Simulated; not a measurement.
# A ladder of settings on phosphorene, 2 layers, S on P sites (48 atoms), part 2 of 2

Aim: see how far forces and energy of phosphorene, 2 layers, S on P sites (48 atoms) move when the settings change, and what each change costs. A setting counts as converged where the r.m.s. difference of forces stays under 1 % of the r.m.s. force.

Kohn-Sham DFT, PBE+D3(BJ), PAW (set soft_2), plane waves.

The cell: 41 P and 7 S. Beside vacuum, support functions can miss their usual error bounds without a warning.

So far. Step 7 (Another try, on a changed input): The change made on purpose: total_charge = -6. Step 8 (Another setting: scf.occupations.method = "cold" and …): Forces differ from the reference by 67 meV/Å r.m.s., 11 % of their size, far over a tolerance of 1 %; the energy by +0.23 meV/atom.

**10. What the reference run shows**

The comparisons rest on this run, so its electronic structure is set out here.

Length of the force by element:

| element | coordination | atoms | mean length of the force (eV/Å) | spread | least | most |
| --- | --- | --- | --- | --- | --- | --- |
| P | all | 41 | 0.772 | 0.322 | 0.197 | 1.71 |
| S | all | 7 | 1.44 | 1.34 | 0.312 | 3.58 |

Löwdin charges by element (they lack the spilled electrons, 0.087 e an atom on average):

```csv
element,coordination,atoms,mean charge (e),spread,least,most
P,all,41,0.0912,0.0341,0.0405,0.180
S,all,7,0.0637,0.0392,-0.0024,0.124
```

Charge against the make-up of the first shell:

| S neighbours of P | atoms | mean charge (e) |
| --- | --- | --- |
| 0 | 23 | 0.066 |
| 1 | 17 | 0.12 |
| 2 | 1 | 0.18 |

By region:

```
 region  atoms  mean length of the force (eV/Å)
layer 1     24                            0.978
layer 2     24                            0.761
```

Density of states as counts of states in windows of 1 eV (from the Fermi level), total and the larger projections:

```csv
from (eV),to (eV),total,P p,layer 2,layer 1,P s,S p
-14,-13,15.0,3.2,6.9,8.0,10.3,0.6
-13,-12,9.7,2.2,5.5,4.1,6.5,0.4
-12,-11,9.0,2.3,4.3,4.7,5.6,0.5
-11,-10,11.9,3.3,6.2,5.6,6.9,1.0
-10,-9,12.4,3.9,6.5,5.8,6.9,1.2
-9,-8,11.0,3.7,4.9,5.9,5.8,1.2
-8,-7,7.2,4.3,4.0,3.1,0.9,1.9
-7,-6,22.6,14.6,10.6,11.7,1.5,5.8
-6,-5,17.5,11.6,8.6,8.7,1.7,3.6
-5,-4,30.5,21.5,15.1,14.9,3.3,5.0
-4,-3,27.5,20.9,13.4,13.4,2.6,3.2
-3,-2,28.1,22.1,13.7,13.7,3.5,1.7
-2,-1,13.4,10.7,6.5,6.5,1.7,0.6
-1,0,8.3,4.9,3.5,4.1,0.7,1.7
0,1,27.2,15.8,12.5,11.4,3.7,3.8
1,2,35.5,24.3,15.0,16.0,2.8,3.6
```

Between -18 and -14 eV lie 23 more states.

The levels nearest the highest filled one (over half full), pooled over k-points and spins:

```csv
level less the highest filled one (eV),occupation
-0.251,2
-0.133,2
-0.0796,2.00
-0.0374,1.98
-0.0231,1.94
0,1.77
0.0786,0.312
0.175,0
0.177,0
0.216,0
0.242,0
0.32,0
```

Planar average of the electrostatic potential energy along the normal, with the Fermi level as zero, after a running mean with a triangular window 4 Å wide at its base:

```csv
height (Å),potential energy (eV)
0.0,4.28
0.6,4.28
1.2,4.29
1.6,4.29
2.2,4.28
2.8,4.23
3.3,3.97
3.9,2.87
4.5,0.55
4.9,-1.60
5.5,-4.44
6.1,-6.55
6.7,-7.42
7.3,-7.53
7.8,-7.05
8.3,-5.97
8.8,-3.75
9.4,-2.07
10.0,-1.89
10.6,-3.27
11.2,-5.51
11.6,-6.83
12.2,-7.57
12.8,-7.63
13.3,-7.09
13.9,-5.31
14.5,-2.54
14.9,-0.32
15.5,2.29
16.1,3.76
16.7,4.17
17.3,4.25
17.8,4.27
18.3,4.27
18.9,4.28
19.4,4.28
```

Valence density in the cb plane at fractional x = 0.001, with atoms of P and S within 0.2 Å of it. It is the smooth field of the valence electrons, not physical close to the nuclei.

Ten even steps from '0' (0.0 e/Å³) to '9' (1.1 e/Å³), each cell a mean:
```
00000000000001451156555642000011110000000000
00000000000001352354333321000112211000000000
00000000000000244542111100000234431100000000
00000000000000123321000000001343443222210000
00000000000000011110000000001441154467631000
00000000000000000000000000001463366798973000
00000000000000000000011100001356545882783100
00000000000000000000122110000123223686873000
00000000000000000001234421000001011368741000
00000000000000112112444442000000000133310000
00000000000001245444541353100000000011100000
00000000000001464566652463100000000000000000
00000000000002551265555642000001100000000000
00000000000001442354333321000112210000000000
00000000000001244432111100000234421000000000
00000000000000123321000000001354442222210000
00000000000000011110000000002541264445531000
00000000000000000000000000002552466654552000
00000000000000000000011100001355555640353100
00000000000000000000122210000123323442342000
00000000000000000001234421000011111344431000
00000000000000012222443442000000000123210000
00000000000000245545640353100000000011100000
00000000000001464466752463100000000000000000
```
Columns run along c (16.0 Å, from fractional 0.00 to 0.82 of the cell), rows up along b (8.9 Å). Atoms in or near the plane, at fractional coordinates: P at (0.42, 0.04), P at (0.31, 0.96), P at (0.41, 0.54), P at (0.31, 0.46), P at (0.69, 0.21), P at (0.58, 0.29), S at (0.69, 0.71), P at (0.59, 0.80).

Electrostatic potential energy in the cb plane at fractional x = 0.001, with atoms of P and S within 0.2 Å of it. With pseudopotentials it is smooth inside the atoms' cores, unlike the true potential.

Ten even steps from '0' (-60 eV) to '9' (6 eV), each cell a mean:
```
99998500048744689999999999999999999999999999
99999610158888899999988899999999999999999999
99999854579999999999865689999999999999999999
99999988899999999998610268999999999999999999
99999999999999999998400048866799999999999999
99999999999999999998610157533479999999999999
99999999999999999999864687434369999999999999
99999999999999999999998898533369999999999999
99999999999876789999999999754689999999999999
99999999998621379999999999988899999999999999
99999876788300169999999999999999999999999999
99999621378400269999999999999999999999999999
99998400058743589999999999999999999999999999
99998500168888899999998999999999999999999999
99999743589999999999876789999999999999999999
99999988899999999998621379999999999999999999
99999999999999999998400058866799999999999999
99999999999999999998500168510379999999999999
99999999999999999999743587300169999999999999
99999999999988999999988898400269999999999999
99999999999866789999999999744689999999999999
99999999998521379999999999988899999999999999
99999976688300069999999999999999999999999999
99999720267400169999999999999999999999999999
```
Columns run along c (16.0 Å, from fractional 0.17 to 0.99 of the cell; values clipped at the 3rd and 97th percentile), rows up along b (8.9 Å). Atoms in or near the plane, at fractional coordinates: P at (0.42, 0.04), P at (0.31, 0.96), P at (0.41, 0.54), P at (0.31, 0.46), P at (0.69, 0.21), P at (0.58, 0.29), S at (0.69, 0.71), P at (0.59, 0.80).

Mean Löwdin charges: P +0.09, S +0.06 e (they miss 1.7 % of the electrons, so they add up to more than the cell's charge). Charges this small depend on the projection, at times even in sign. The charge on P changes by +0.054 e for each S neighbour that takes the place of another kind, on average. Within 0.4 eV of the Fermi level the largest share is P p (64 % of the projected weight). The potential stands 4.27 eV above the Fermi level over the upper face and 4.29 eV under the lower one, a reading of the work function, with no dipole correction.

**11. Structure statistics**

These statistics describe the geometry on which the runs were made.

Normalised to the volume that the atoms fill. Pair distribution functions g(r), in bins of 0.2 Å:

| r (Å) | total | P-P | P-S | S-S |
| --- | --- | --- | --- | --- |
| 2.10 | 0.65 | 0.53 | 1.03 | 0.00 |
| 2.30 | 3.67 | 3.73 | 3.58 | 2.90 |
| 2.50 | 0.00 | 0.00 | 0.00 | 0.00 |
| 2.70 | 0.00 | 0.00 | 0.00 | 0.00 |
| 2.90 | 0.00 | 0.00 | 0.00 | 0.00 |
| 3.10 | 0.00 | 0.00 | 0.00 | 0.00 |
| 3.30 | 1.42 | 1.38 | 1.65 | 0.00 |
| 3.50 | 3.29 | 3.33 | 3.11 | 3.54 |
| 3.70 | 0.53 | 0.51 | 0.64 | 0.00 |
| 3.90 | 0.52 | 0.51 | 0.48 | 0.95 |
| 4.10 | 1.06 | 1.08 | 0.73 | 4.34 |
| 4.30 | 0.44 | 0.47 | 0.39 | 0.00 |
| 4.50 | 0.64 | 0.58 | 0.86 | 0.00 |
| 4.70 | 0.00 | 0.00 | 0.00 | 0.00 |
| 4.90 | 0.00 | 0.00 | 0.00 | 0.00 |
| 5.10 | 0.20 | 0.19 | 0.27 | 0.00 |
| 5.30 | 1.18 | 1.12 | 1.40 | 0.52 |
| 5.50 | 1.00 | 0.94 | 1.25 | 0.00 |
| 5.70 | 1.31 | 1.31 | 1.40 | 0.00 |
| 5.90 | 1.08 | 1.07 | 1.09 | 1.23 |
| 6.10 | 0.64 | 0.66 | 0.56 | 0.77 |
| 6.30 | 0.34 | 0.32 | 0.40 | 0.37 |
| 6.50 | 0.58 | 0.58 | 0.60 | 0.35 |
| 6.70 | 0.43 | 0.42 | 0.44 | 0.66 |
| 6.90 | 0.14 | 0.14 | 0.13 | 0.29 |
| 7.10 | 0.92 | 0.95 | 0.80 | 1.41 |
| 7.30 | 0.94 | 0.89 | 1.11 | 0.54 |
| 7.50 | 0.42 | 0.44 | 0.33 | 1.02 |

Bonds by pair of elements; cutoffs follow the first minimum of g(r), held within bounds set by covalent radii, and pairs that aren't listed don't count as bonded:

| pair A-B | cutoff (Å) | bonds | mean length (Å) | spread (Å) | shortest (Å) | B about A | A about B |
| --- | --- | --- | --- | --- | --- | --- | --- |
| P-P | 2.61 | 52 | 2.26 | 0.051 | 2.17 | 2.54 | 2.54 |
| P-S | 2.59 | 19 | 2.25 | 0.042 | 2.19 | 0.463 | 2.71 |
| S-S | 2.56 | 1 | 2.23 | 0 | 2.23 | 0.286 | 0.286 |

How many atoms have how many bonded neighbours:

```
element  mean   3
      P     3  41
      S     3   7
```

Counting bonds as in the table, all P atoms have 3 and all S atoms have 3 bonded neighbours.

A closer look about P41, picked at random: 14 atoms, nearest first, numbered in the order of the input, with positions taken from that point.

```
atom      x      y      z  distance (Å)  bonds  Löwdin charge (e)     Fx     Fy  Fz (eV/Å)
 P41   0.00   0.00   0.00          0.00      3               0.06   0.38   0.26      -0.39
 P35  -1.60   1.58  -0.01          2.25      3               0.06  -0.20  -0.39       0.79
 P43   1.70   1.54  -0.04          2.29      3               0.05  -0.12  -0.28       0.06
 P42   0.03  -0.71  -2.18          2.30      3               0.09   0.60   0.69       0.20
 P33  -3.34   0.03   0.06          3.34      3               0.07  -0.05   0.17      -0.72
 S47   1.71  -2.91  -0.04          3.37      3               0.12  -0.29   0.11       0.00
 P39  -1.65  -2.98  -0.02          3.41      3               0.11   0.08   0.07       0.24
 P25   3.42  -0.04   0.01          3.42      3               0.07  -0.48   0.37      -0.43
 P36  -1.59   2.28  -2.06          3.46      3               0.10  -1.12  -0.66      -1.10
 P48   1.73  -2.15  -2.15          3.50      3               0.12  -0.41  -0.08      -0.57
 P44   1.63   2.24  -2.21          3.54      3               0.12   0.73  -0.85      -0.23
 S40  -1.70  -2.25  -2.15          3.55      3               0.04  -0.09  -0.26      -0.21
 P34  -3.31  -0.71  -2.13          4.00      3               0.13  -0.52   0.60       0.28
 P26   3.40  -0.68  -2.16          4.09      3               0.07  -0.09   0.13       0.14
```

The column of bonds counts only the pairs P-P within 2.61 Å, P-S within 2.59 Å, S-S within 2.56 Å; other neighbours, such as metal atoms beside each other in a compound, aren't counted, and periodic images can show an atom twice.

**12. What came out**

| Item | Value |
| --- | --- |
| free energy per atom | -777.0829 eV/atom |
| r.m.s. force component | 0.623 eV/Å |
| potential in mid-vacuum, over the Fermi level | 4.28 eV |
| wall time of the 7 DFT runs | 8.8 min |

Tightening the reference moves its forces by 0.057 % with cutting off the images along the normal, within the tolerance. No finished run tests a higher cutoff or a denser k-mesh on its own, so convergence there is open, and in a cell without a clear gap sampling can be the largest error. Of the other numerical variants, support functions low (0.047 %) stays within 1 % of the reference; cutoff 300 eV (1.1 %) and scf.occupations.method = "cold" and scf.occupations.width = 0.2 (11 %) lie over 1 %. At 48 atoms the run with support functions low takes roughly 4.6 times the time of plane waves (whose run also made extra analyses, so the like-for-like ratio is larger), in 12 SCF cycles against 10. Differences between support functions and plane waves include what basis error the plane-wave run still has.

In the run with isolated slab (cell lengthened by the program): the potential stands 4.26 eV above the Fermi level over the upper face and 4.30 eV under the lower one, a reading of the work function. In the reference run: 3 levels are partly filled, by over 2 % (on the run's k-points): no clear gap opens at this level. Levels of broken or missing bonds inside a gap of the host would look the same. The potential stands 4.27 eV above the Fermi level over the upper face and 4.29 eV under the lower one, a reading of the work function, with no dipole correction. Counting bonds as in the table, all P atoms have 3 and all S atoms have 3 bonded neighbours.

Caveats: In the spin-polarised runs the search for a state of lower energy was switched off. The geometry was built by rule, was displaced at random and isn't relaxed at this level: its force components are 0.62 eV/Å r.m.s.

Measured cost of this study's runs, whether or not they are used above (P41S7, 48 atoms, k-mesh 1×2×1), all on 4 threads of AMD EPYC 7R43 (Zen 3), shared host:

| run | level | charge | cutoff | runs | wall time |
| --- | --- | --- | --- | --- | --- |
| SCF and DOS | PBE+D3(BJ) | 0 | 420 eV | 2 | 38 to 96 s each |
| SCF | PBE+D3(BJ), low-accuracy support functions | 0 | 420 eV | 1 | 2.9 min |
| SCF and DOS (altered settings) | PBE+D3(BJ) | 0 | 300 eV | 1 | 39 s |
| SCF and DOS | PBE+D3(BJ), spin-polarised | 0 | 420 eV | 1 | 74 s |
| SCF (altered settings) | PBE+D3(BJ) | -6 | 420 eV | 1 | 67 s |
| SCF and DOS (altered settings) | PBE+D3(BJ) | 0 | 420 eV | 1 | 35 s |

[Logs are printed without paths, hosts, clocks, repeated set-up lines and the standing remarks that a program may print on its own settings, such as how far it seeks lower states.]

[Hosts, paths, dates, database ids (printed as entryN), source tags and the programs' standing remarks are cut or masked in the printed files.]
